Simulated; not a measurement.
**Pulling apart: O, between Co atomic chains**

When does the contact break, and what does it conduct before?

Method: DFT PBE, plane waves, PAW; relaxation of a junction, electrodes held but for their tips, in the first sound run; inputs show where later runs differ.

In doubt: warnings of the run leave room for a lower electronic state, so energies may not be the lowest and differences between runs may mislead.

**1. The starting structure**

The cell holds 13 atoms: 12 Co and 1 O. Its edges and angles: a = 7.000 Å, b = 7.000 Å, c = 27.298 Å, α = 90.0°, β = 90.0°, γ = 90.0°. Electrodes: Co atomic chain; the apex atoms were set 3.648 Å apart. Regions: lower lead, 6 atoms (6 Co); bridge, 1 atom (1 O); upper lead, 6 atoms (6 Co). Vacuum lies along a and b. The structure is stacked along c, and the current runs across the ab planes.

**2. Relaxing the junction, displacement 0 Å**

The bridge and the electrodes' tips relax, while 8 atoms stay at the lead's spacing, so that the ends still repeat as a lead. The cutoff is set under the files' recommended one to save time.

Contents of input.yaml:

```yaml
crystal:
  lattice:
    - [7.0, 0.0, 0.0]
    - [0.0, 7.0, 0.0]
    - [0.0, 0.0, 27.298]
  atoms:
    - { symbol: Co, position: [0.5, 0.5, 0.0], spin: 2.0 }
    - { symbol: Co, position: [0.5, 0.5, 0.078760349], spin: 2.0 }
    - { symbol: Co, position: [0.5, 0.5, 0.157520697], spin: 2.0 }
    - { symbol: Co, position: [0.5, 0.5, 0.236281046], spin: 2.0 }
    - { symbol: Co, position: [0.5, 0.5, 0.315041395], spin: 2.0 }
    - { symbol: Co, position: [0.5, 0.5, 0.393801744], spin: 2.0 }
    - { symbol: O, position: [0.5, 0.5, 0.460619826], spin: 0.4 }
    - { symbol: Co, position: [0.5, 0.5, 0.527437908], spin: 2.0 }
    - { symbol: Co, position: [0.5, 0.5, 0.606198256], spin: 2.0 }
    - { symbol: Co, position: [0.5, 0.5, 0.684958605], spin: 2.0 }
    - { symbol: Co, position: [0.5, 0.5, 0.763718954], spin: 2.0 }
    - { symbol: Co, position: [0.5, 0.5, 0.842479303], spin: 2.0 }
    - { symbol: Co, position: [0.5, 0.5, 0.921239651], spin: 2.0 }
magnetization:
  spin_polarized: true
kpoints:
  mp_grid: { grid: [1, 1, 1] }
scf:
  occupations: { method: fermi_dirac, width: 0.1 }
hamiltonian:
  xc: pbe
relax:
  constraints: [{ sites: [0, 1, 2, 3, 9, 10, 11, 12] }]
  f_tol: 0.07
  max_steps: 30
basis:
  ecutwfc: "340 eV"
```

Command:

```bash
$ dft run input.yaml --threads 8 --pin off --max-ram 16384MiB --backend cpu --events-out ev --progress --plain --runs-dir out
```

Numbers of over 12 decimals in the logs are rounded to 6 here.

The log of the run:

```text
Warning: basis.ecutwfc = 340 eV is below the records' recommended 420 eV, and the density's cutoff is lower with it unless basis.ecutrho_ratio is high enough to keep the records' density cutoff: compare with a run at a higher cutoff
Engine: dft, aarch64-unknown-linux-gnu
Pseudopotentials: kind: paw
Pseudopotential: Co, paw, valence charge 17, recommended cutoff 420 eV (normal), Co.paw
Pseudopotential: O, paw, valence charge 6, recommended cutoff 420 eV (normal), O.paw
Functional definition: PBE
  parameter kappa = 0.804
  parameter beta = 0.066725
  exchange = pbe_x(kappa = kappa, mu = beta*pi^2/3)
  correlation = pbe_c(beta = beta)
Crystal: 13 atoms, lattice volume = 1337.602 Å³
Basis set: ecut = 340 eV, 19079 PW (Γ), exchange–correlation on 90×90×360 points (8 copies of the dense FFT grid, shifted against one another)
Bands: 141, of which v1, the nominal top of the filled ones, is band 105 counted from 1 (104 counted from 0)
Symmetry: 16 space group operations
Space group: P4/mmm (ITA 123), of the structure as read, at distance tolerance 1.1e-4 Å
Magnetic group: BNS 123.339 (UNI 999), of the structure as read, at distance tolerance 1.1e-4 Å
k-points: 1
Non-local potential: Co, projectors of the file, l = 0: 3, l = 1: 2, l = 2: 3, l = 3: 1
Non-local potential: O, projectors of the file, l = 0: 2, l = 1: 2, l = 2: 1
PAW form: soft (Blöchl's): semilocal exchange-correlation on the pseudo side does not see the compensation charge
PAW one-centre angular grid: Co, 590 points (default); XC on 64 Gauss nodes
PAW one-centre angular grid: O, 110 points (default); XC on 64 Gauss nodes
Initial density: superposition of atomic densities (neutral atoms: chi_scale 0, normalization atom)
Starting moments: Σ|m| = 24.4 μB on 13 of 13 sites
Initial wavefunctions: pseudopotential atomic-orbital guess
Functional: x = pbe(κ = 0.804, μ = 0.219515), c = pbe(β = 0.066725)
SCF iter   1: F=—  HF=-62027.040939 eV  |F-HF|=—  |Δ(HF+E_count)|=         —  Δρ=3.41e-2 (↑3.41e-2 ↓1.27e-2)  dr2=1.82e1  dr2_m=4.44e0  M=27.678 μB ∫|m|=27.854 μB  β_m=0.30  ethr=3.10e-3  ⟨swp⟩=7.0  Hψ=1197  notcnv=0  defer=4
Mixer restart at iter 1: flushing history
preconditioner: auto → LDOS  [metal: Δε(μ)=0.076 eV  Ē_g=4.181 eV  σ=0.100 eV  W_gap=0.19  n_scr=156 (ndim 8)  ℏωp=10.7 eV  f_vac=0.671  D(μ)=40.52/eV (n_scr^D=304)]
spin=Collinear: LDOS preconditioning applied to the charge; magnetization (m = ρ↑ − ρ↓) channel mixes plain (no charge-response kernel on spin).
SCF iter   2: F=—  HF=-62034.060332 eV  |F-HF|=—  |Δ(HF+E_count)|=    7.02e0  Δρ=2.00e-2 (↑2.00e-2 ↓1.11e-2)  dr2=5.73e0  dr2_m=2.41e0  M=27.806 μB ∫|m|=28.029 μB  β_m=0.54  ethr=3.10e-3  ⟨swp⟩=3.0  Hψ=513  notcnv=0  defer=20
SCF iter   3: F=—  HF=-62042.012448 eV  |F-HF|=—  |Δ(HF+E_count)|=    7.95e0  Δρ=4.37e-3 (↑4.37e-3 ↓2.57e-3)  dr2=2.30e-1  dr2_m=1.07e-1  M=27.921 μB ∫|m|=28.239 μB  β_m=0.61  ethr=2.73e-3  ⟨swp⟩=3.0  Hψ=476  notcnv=0  defer=20
SCF iter   4: F=—  HF=-62042.623086 eV  |F-HF|=—  |Δ(HF+E_count)|=         —  Δρ=1.74e-3 (↑1.74e-3 ↓1.66e-3)  dr2=5.14e-2  dr2_m=2.01e-2  M=27.876 μB ∫|m|=28.222 μB  β_m=0.61  ethr=1.09e-4  ⟨swp⟩=2.0  Hψ=489  notcnv=0  defer=23
SCF iter   5: F=—  HF=-62042.647754 eV  |F-HF|=—  |Δ(HF+E_count)|=   2.47e-2  Δρ=1.19e-3 (↑7.29e-4 ↓1.19e-3)  dr2=7.53e-3  dr2_m=7.85e-3  M=27.839 μB ∫|m|=28.169 μB  β_m=0.80  ethr=2.45e-5  ⟨swp⟩=1.5  Hψ=326  notcnv=0  defer=23
SCF iter   6: F=—  HF=-62042.686957 eV  |F-HF|=—  |Δ(HF+E_count)|=   3.92e-2  Δρ=2.41e-3 (↑2.95e-4 ↓2.41e-3)  dr2=1.20e-2  dr2_m=1.86e-2  M=27.817 μB ∫|m|=28.138 μB  β_m=0.53  ethr=3.59e-6  ⟨swp⟩=2.0  Hψ=479  notcnv=0  defer=23  recentre
SCF iter   7: F=-62042.739410 eV  HF=-62042.700440 eV  |F-HF|=3.90e-2  |Δ(HF+E_count)|=   1.35e-2  Δρ=2.89e-3 (↑3.93e-4 ↓2.89e-3)  dr2=1.80e-2  dr2_m=2.71e-2  M=27.824 μB ∫|m|=28.151 μB  β_m=0.23  ethr=3.59e-6  ⟨swp⟩=2.0  Hψ=379  notcnv=0  defer=23
SCF iter   8: F=-62042.843410 eV  HF=-62042.774698 eV  |F-HF|=6.87e-2  |Δ(HF+E_count)|=   7.43e-2  Δρ=3.90e-3 (↑2.94e-4 ↓3.90e-3)  dr2=3.28e-2  dr2_m=4.82e-2  M=27.826 μB ∫|m|=28.157 μB  β_m=0.95  ethr=3.59e-6  ⟨swp⟩=2.0  Hψ=489  notcnv=0  defer=23
SCF iter   9: F=-62042.710606 eV  HF=-62042.692584 eV  |F-HF|=1.80e-2  |Δ(HF+E_count)|=   8.21e-2  Δρ=2.61e-3 (↑5.27e-4 ↓2.61e-3)  dr2=2.36e-2  dr2_m=2.01e-2  M=27.802 μB ∫|m|=28.122 μB  β_m=0.95  ethr=3.59e-6  ⟨swp⟩=2.0  Hψ=514  notcnv=0  defer=23  recentre
SCF iter  10: F=-62042.721490 eV  HF=-62042.697249 eV  |F-HF|=2.42e-2  |Δ(HF+E_count)|=   4.66e-3  Δρ=2.75e-3 (↑5.25e-4 ↓2.75e-3)  dr2=2.26e-2  dr2_m=2.31e-2  M=27.815 μB ∫|m|=28.135 μB  β_m=0.40  ethr=3.59e-6  ⟨swp⟩=2.0  Hψ=530  notcnv=0  defer=23  recentre
SCF iter  11: F=-62043.023454 eV  HF=-62042.938956 eV  |F-HF|=8.45e-2  |Δ(HF+E_count)|=   2.42e-1  Δρ=4.34e-3 (↑2.23e-4 ↓4.34e-3)  dr2=4.25e-2  dr2_m=5.97e-2  M=27.833 μB ∫|m|=28.174 μB  β_m=0.98  ethr=3.59e-6  ⟨swp⟩=2.0  Hψ=514  notcnv=0  defer=23
SCF iter  12: F=-62042.797295 eV  HF=-62042.737494 eV  |F-HF|=5.98e-2  |Δ(HF+E_count)|=   2.01e-1  Δρ=3.72e-3 (↑2.72e-4 ↓3.72e-3)  dr2=2.94e-2  dr2_m=4.30e-2  M=27.821 μB ∫|m|=28.145 μB  β_m=0.98  ethr=3.59e-6  ⟨swp⟩=2.0  Hψ=576  notcnv=0  defer=20  recentre
SCF iter  13: F=-62043.250876 eV  HF=-62043.199975 eV  |F-HF|=5.09e-2  |Δ(HF+E_count)|=   4.62e-1  Δρ=4.73e-3 (↑1.12e-3 ↓4.73e-3)  dr2=8.73e-2  dr2_m=6.60e-2  M=27.828 μB ∫|m|=28.180 μB  β_m=0.99  ethr=3.59e-6  ⟨swp⟩=3.0  Hψ=562  notcnv=0  defer=20
SCF iter  14: F=-62043.250648 eV  HF=-62043.155684 eV  |F-HF|=9.50e-2  |Δ(HF+E_count)|=   4.43e-2  Δρ=5.14e-3 (↑7.51e-4 ↓5.14e-3)  dr2=7.04e-2  dr2_m=8.01e-2  M=27.821 μB ∫|m|=28.159 μB  β_m=0.47  ethr=3.59e-6  ⟨swp⟩=2.0  Hψ=553  notcnv=0  defer=20
SCF iter  15: F=-62043.456437 eV  HF=-62043.330969 eV  |F-HF|=1.25e-1  |Δ(HF+E_count)|=   1.75e-1  Δρ=5.39e-3 (↑3.77e-4 ↓5.39e-3)  dr2=6.05e-2  dr2_m=8.78e-2  M=27.854 μB ∫|m|=28.199 μB  β_m=0.67  ethr=3.59e-6  ⟨swp⟩=3.0  Hψ=588  notcnv=0  defer=20
SCF iter  16: F=-62043.446264 eV  HF=-62043.287442 eV  |F-HF|=1.59e-1  |Δ(HF+E_count)|=   4.35e-2  Δρ=6.16e-3 (↑2.16e-4 ↓6.16e-3)  dr2=8.34e-2  dr2_m=1.16e-1  M=27.867 μB ∫|m|=28.221 μB  β_m=0.83  ethr=3.59e-6  ⟨swp⟩=3.0  Hψ=738  notcnv=0  defer=20
SCF iter  17: F=-62043.463183 eV  HF=-62043.394388 eV  |F-HF|=6.88e-2  |Δ(HF+E_count)|=   1.07e-1  Δρ=3.99e-3 (↑2.90e-4 ↓3.99e-3)  dr2=3.44e-2  dr2_m=4.93e-2  M=27.858 μB ∫|m|=28.213 μB  β_m=0.92  ethr=3.59e-6  ⟨swp⟩=2.0  Hψ=515  notcnv=0  defer=20
[...]
relax step   2: F+E_penalty+E_count = -62043.72340824 eV  Δ(F+E_penalty+E_count) = -1.144e-1 eV  max|allowed force component| = 8.439e-1 eV/Å  Δτ_max = 0.0352 Å  (6 SCF iters, dr2 threshold 1.00e-4 eV, accepted)
SCF iter   1: F=—  HF=-62043.716916 eV  |F-HF|=—  |Δ(HF+E_count)|=         —  Δρ=3.80e-3 (↑3.66e-3 ↓3.80e-3)  dr2=8.69e-2  dr2_m=1.48e-1  M=27.890 μB ∫|m|=28.284 μB  β_m=0.30  ethr=2.85e-4  ⟨swp⟩=4.0  Hψ=700  notcnv=0  defer=23
preconditioner: auto → LDOS  [metal: Δε(μ)=0.288 eV  Ē_g=4.688 eV  σ=0.100 eV  W_gap=0.45  n_scr=156 (ndim 8)  ℏωp=10.8 eV  f_vac=0.698  D(μ)=14.18/eV (n_scr^D=68)]
spin=Collinear: LDOS preconditioning applied to the charge; magnetization (m = ρ↑ − ρ↓) channel mixes plain (no charge-response kernel on spin).
SCF iter   2: F=—  HF=-62043.747102 eV  |F-HF|=—  |Δ(HF+E_count)|=   3.02e-2  Δρ=2.64e-3 (↑2.52e-3 ↓2.64e-3)  dr2=1.91e-2  dr2_m=7.28e-2  M=27.887 μB ∫|m|=28.276 μB  β_m=0.56  ethr=4.14e-5  ⟨swp⟩=2.0  Hψ=329  notcnv=0  defer=23
SCF iter   3: F=—  HF=-62043.791720 eV  |F-HF|=—  |Δ(HF+E_count)|=   4.46e-2  Δρ=5.85e-4 (↑5.19e-4 ↓5.85e-4)  dr2=4.57e-3  dr2_m=2.49e-3  M=27.884 μB ∫|m|=28.276 μB  β_m=0.55  ethr=9.11e-6  ⟨swp⟩=2.0  Hψ=481  notcnv=0  defer=23
SCF iter   4: F=—  HF=-62043.791147 eV  |F-HF|=—  |Δ(HF+E_count)|=   5.73e-4  Δρ=1.68e-4 (↑9.68e-5 ↓1.68e-4)  dr2=2.87e-4  dr2_m=1.52e-4  M=27.882 μB ∫|m|=28.275 μB  β_m=0.61  ethr=2.18e-6  ⟨swp⟩=2.0  Hψ=394  notcnv=0  defer=23
SCF iter   5: F=—  HF=-62043.791288 eV  |F-HF|=—  |Δ(HF+E_count)|=   1.41e-4  Δρ=6.76e-5 (↑4.99e-5 ↓6.76e-5)  dr2=3.18e-5  dr2_m=3.66e-5  M=27.882 μB ∫|m|=28.277 μB  β_m=0.81  ethr=1.37e-7  ⟨swp⟩=2.0  Hψ=396  notcnv=0  defer=23
SCF iter   6: F=-62043.791336 eV  HF=-62043.791354 eV  |F-HF|=1.80e-5  |Δ(HF+E_count)|=   6.64e-5  Δρ=3.30e-5 (↑2.13e-5 ↓3.30e-5)  dr2=3.07e-5  dr2_m=3.42e-6  M=27.882 μB ∫|m|=28.278 μB  ethr=1.51e-8  ⟨swp⟩=2.0  Hψ=915  notcnv=0
SCF 3 converged in 6 iterations: F = -62043.791336 eV  dr2 = 3.07e-5
  greatest PAW one-centre occupation: 1.003 electrons in one spin orbital (limit 2), on the Co atom at site 11 (counted from 0), in its partial waves of l = 1
relax step   3: F+E_penalty+E_count = -62043.79133635 eV  Δ(F+E_penalty+E_count) = -6.793e-2 eV  max|allowed force component| = 2.822e-1 eV/Å  Δτ_max = 0.0640 Å  (6 SCF iters, dr2 threshold 4.45e-5 eV, accepted)
[...]
relax step   4: F+E_penalty+E_count = -62043.79597353 eV  Δ(F+E_penalty+E_count) = -4.637e-3 eV  max|allowed force component| = 6.542e-2 eV/Å  Δτ_max = 0.0123 Å  (7 SCF iters, dr2 threshold 8.90e-6 eV, accepted)
iter 1 solved again at ethr=1.04e-10 eV; its pass at ethr=3.10e-3 eV (dr2=2.18e-7 eV) is discarded
SCF iter   1: F=—  HF=-62043.795975 eV  |F-HF|=—  |Δ(HF+E_count)|=         —  Δρ=3.33e-6 (↑2.54e-6 ↓3.33e-6)  dr2=2.18e-7  dr2_m=5.48e-8  M=27.879 μB ∫|m|=28.294 μB  β_m=0.65  ethr=1.04e-10  ⟨swp⟩=1.0  Hψ=668  notcnv=0  defer=20
preconditioner: auto → LDOS  [metal: Δε(μ)=0.033 eV  Ē_g=4.673 eV  σ=0.100 eV  W_gap=0.08  n_scr=66 (ndim 8)  ℏωp=10.8 eV  f_vac=0.698  D(μ)=13.91/eV (n_scr^D=66)]
spin=Collinear: LDOS preconditioning applied to the charge; magnetization (m = ρ↑ − ρ↓) channel mixes plain (no charge-response kernel on spin).
SCF iter   2: F=—  HF=-62043.795975 eV  |F-HF|=—  |Δ(HF+E_count)|=   1.04e-7  Δρ=2.32e-6 (↑2.32e-6 ↓2.02e-6)  dr2=7.12e-8  dr2_m=2.43e-8  M=27.879 μB ∫|m|=28.294 μB  β_m=0.46  ethr=1.04e-10  ⟨swp⟩=2.5  Hψ=500  notcnv=0  defer=20
SCF iter   3: F=—  HF=-62043.795975 eV  |F-HF|=—  |Δ(HF+E_count)|=   4.38e-9  Δρ=1.56e-6 (↑9.08e-7 ↓1.56e-6)  dr2=1.83e-8  dr2_m=1.51e-8  M=27.879 μB ∫|m|=28.294 μB  β_m=0.72  ethr=3.39e-11  ⟨swp⟩=2.0  Hψ=499  notcnv=0  defer=20
SCF iter   4: F=-62043.795975 eV  HF=-62043.795975 eV  |F-HF|=2.24e-8  |Δ(HF+E_count)|=   4.83e-8  Δρ=2.04e-6 (↑5.34e-7 ↓2.04e-6)  dr2=3.88e-8  dr2_m=1.69e-8  M=27.879 μB ∫|m|=28.294 μB  ethr=8.71e-12  ⟨swp⟩=1.0  Hψ=726  notcnv=0
SCF 5 converged in 4 iterations: F = -62043.795975 eV  dr2 = 3.88e-8
relax step   5: F+E_penalty+E_count = -62043.79597486 eV  Δ(F+E_penalty+E_count) = -1.328e-6 eV  max|allowed force component| = 6.551e-2 eV/Å  Δτ_max = 0.0000 Å  (4 SCF iters, accepted)
WARN: an SCF from ferrimagnetic starting moments (2.10, 2.08, 2.12, 2.09, -2.14, -2.26, 0.40, 2.26, 2.14, 2.09, 2.12, 2.08, 2.10 Bohr magnetons, atom by atom) was not made, by what the run has read of turns of its moments that order reads lower: the deck asks for what bars it, or types moments that do (magnetization.spin_polarized, in the input reference, names some of the keys), or the run goes by scf.lower_state_search: light, the default, which as a rule tries one only behind a close that has lost an order of both signs, or on which an open d or half-filled 4f shell of a PAW file has lost a moment that was set nearer to Hund's than to what is left; [rest of the remark cut]
SCF converged after 4 iterations
Magnetization: 27.8793 μB (118.9397 up, 91.0603 down)
Absolute magnetization: 28.2941 μB (∫|ρ↑−ρ↓|, with the PAW one-centre terms)
Spin contamination: 0.1689 ħ² per cell (⟨S²⟩ above its minimum at these occupations)
Per-site moments (μB) at R_I (Å): [(2.036328, 0.886875), (2.027543, 0.886875), (2.059416, 0.886875), (2.033140, 0.886875), (2.076168, 0.875362), (2.011697, 0.719006), (0.271724, 0.719006), (2.011697, 0.719006), (2.076168, 0.875362), (2.033140, 0.886875), (2.059416, 0.886875), (2.027543, 0.886875), (2.036328, 0.886875)]
Free energy (F): -62043.795975 eV
Harris-Foulkes:  -62043.795975 eV  (|F-HF|=2.24e-8)
Internal energy: -62043.323113 eV  (E = F + TS)
E sigma→0 (E₀):  -62043.559544 eV
Entropy (-TS):   -0.472862 eV (-36.374 meV/atom)
Fermi energy:    -2.272132 eV
--- Per-component energies (eV) ---
  E_band       = -7185.052100
  E_kinetic    = 5580.405371
  E_local      = -84610.355058  (includes V_loc(G=0)·N_el)
  E_nonlocal   = 5673.931100
  E_hartree    = 37403.131639
  E_xc         = -1926.380625
  E_vxc        = -2479.092213  (∫ρ·V_xc dr)
  E_paw        = -18478.123729  (= ΣΔE_a)
  E_vpaw       = -6156.219129  (= ΣTr[D̂ρ^β])
  E_aug_tail   = 0.011280  (compensation charges beyond the density's cutoff)
  E_ewald      = -5685.943092
  E_smearing   = -0.472862  (= −TS)
  E_closure    = -0.000000  (closes the sum)
  Σ components = -62043.795975   (vs F -62043.795975, Δ=0.00e0)
--- Forces (eV/Å), atoms counted from 1 ---
  atom   1  Co     0.00000000     0.00000000     0.08930929
  atom   2  Co     0.00000000     0.00000000     0.05263607
  atom   3  Co     0.00000000     0.00000000     0.26783902
  atom   4  Co    -0.00000000    -0.00000000    -0.01806602
  atom   5  Co     0.00000000    -0.00000000     0.04169700
  atom   6  Co    -0.00000000     0.00000000    -0.06551163
  atom   7  O     -0.00000000    -0.00000000     0.00000000
  atom   8  Co    -0.00000000    -0.00000000     0.06551163
  atom   9  Co     0.00000000    -0.00000000    -0.04169700
  atom  10  Co    -0.00000000     0.00000000     0.01806602
  atom  11  Co     0.00000000     0.00000000    -0.26783902
  atom  12  Co     0.00000000     0.00000000    -0.05263607
  atom  13  Co     0.00000000    -0.00000000    -0.08930929
  max |Σ_I F_I| component: 2.39e-24 eV/Å
--- Relaxed structure (5 steps of the walk, 5 accepted, 0 SCFs on fresh bases) ---
  F+E_penalty+E_count = -62043.79597486 eV   max|allowed force component| = 6.551e-2 eV/Å
  atoms:
    - { symbol: Co, position: [0.5, 0.5, 1.9230767138978833e-10] }
    - { symbol: Co, position: [0.5, 0.5, 0.078760] }
    - { symbol: Co, position: [0.5, 0.5, 0.157521] }
    - { symbol: Co, position: [0.5, 0.5, 0.236281] }
    - { symbol: Co, position: [0.5, 0.5, 0.319029] }
    - { symbol: Co, position: [0.5, 0.5, 0.396767] }
    - { symbol: O, position: [0.5, 0.5, 0.460620] }
    - { symbol: Co, position: [0.5, 0.5, 0.524472] }
    - { symbol: Co, position: [0.5, 0.5, 0.602210] }
    - { symbol: Co, position: [0.5, 0.5, 0.684959] }
    - { symbol: Co, position: [0.5, 0.5, 0.763719] }
    - { symbol: Co, position: [0.5, 0.5, 0.842479] }
    - { symbol: Co, position: [0.5, 0.5, 0.921240] }
```

It took 20 s on 8 threads of Arm Neoverse V2, shared host; peak memory 1.2 GiB.

Relaxation path:

| step | energy less that of the first step (eV) | largest force component (eV/Å) |
| --- | --- | --- |
| 1 | 0.0000 | 1.4590 |
| 2 | -0.1144 | 0.8439 |
| 3 | -0.1823 | 0.2822 |
| 4 | -0.1870 | 0.0654 |
| 5 | -0.1870 | 0.0655 |

Forces are held to the 16 operations that the run works with; a distortion that breaks them can't arise in this run.

The atoms that moved most (Å):

| atom | dx | dy | dz | length |
| --- | --- | --- | --- | --- |
| Co5 | 0.000 | 0.000 | 0.109 | 0.109 |
| Co9 | 0.000 | 0.000 | -0.109 | 0.109 |
| Co8 | 0.000 | 0.000 | -0.081 | 0.081 |
| Co6 | 0.000 | 0.000 | 0.081 | 0.081 |

This step gave:

| Quantity | Value |
| --- | --- |
| energy at zero smearing | -62043.5595 eV |
| total moment | 27.88 μB |
| absolute moment | 28.29 μB |

Site moment by atom:

| atom | site moment (μB) |
| --- | --- |
| Co1 | 2.04 |
| Co2 | 2.03 |
| Co3 | 2.06 |
| Co4 | 2.03 |
| Co5 | 2.08 |
| Co6 | 2.01 |
| O7 | 0.27 |
| Co8 | 2.01 |
| Co9 | 2.08 |
| Co10 | 2.03 |
| Co11 | 2.06 |
| Co12 | 2.03 |
| Co13 | 2.04 |

The largest force component on a free atom ends at 0.066 eV/Å, under the limit of 0.07. The apex atoms end 3.49 Å apart, and their nearest bridge atoms lie at 1.74 Å (Co–O) and 1.74 Å (Co–O).

[end of part 1 of 4]

[Logs are printed without paths, hosts, clocks, repeated set-up lines and the standing remarks that a program may print on its own settings, such as how far it seeks lower states.]

[Hosts, paths, dates, database ids (printed as entryN), source tags and the programs' standing remarks are cut or masked in the printed files.]
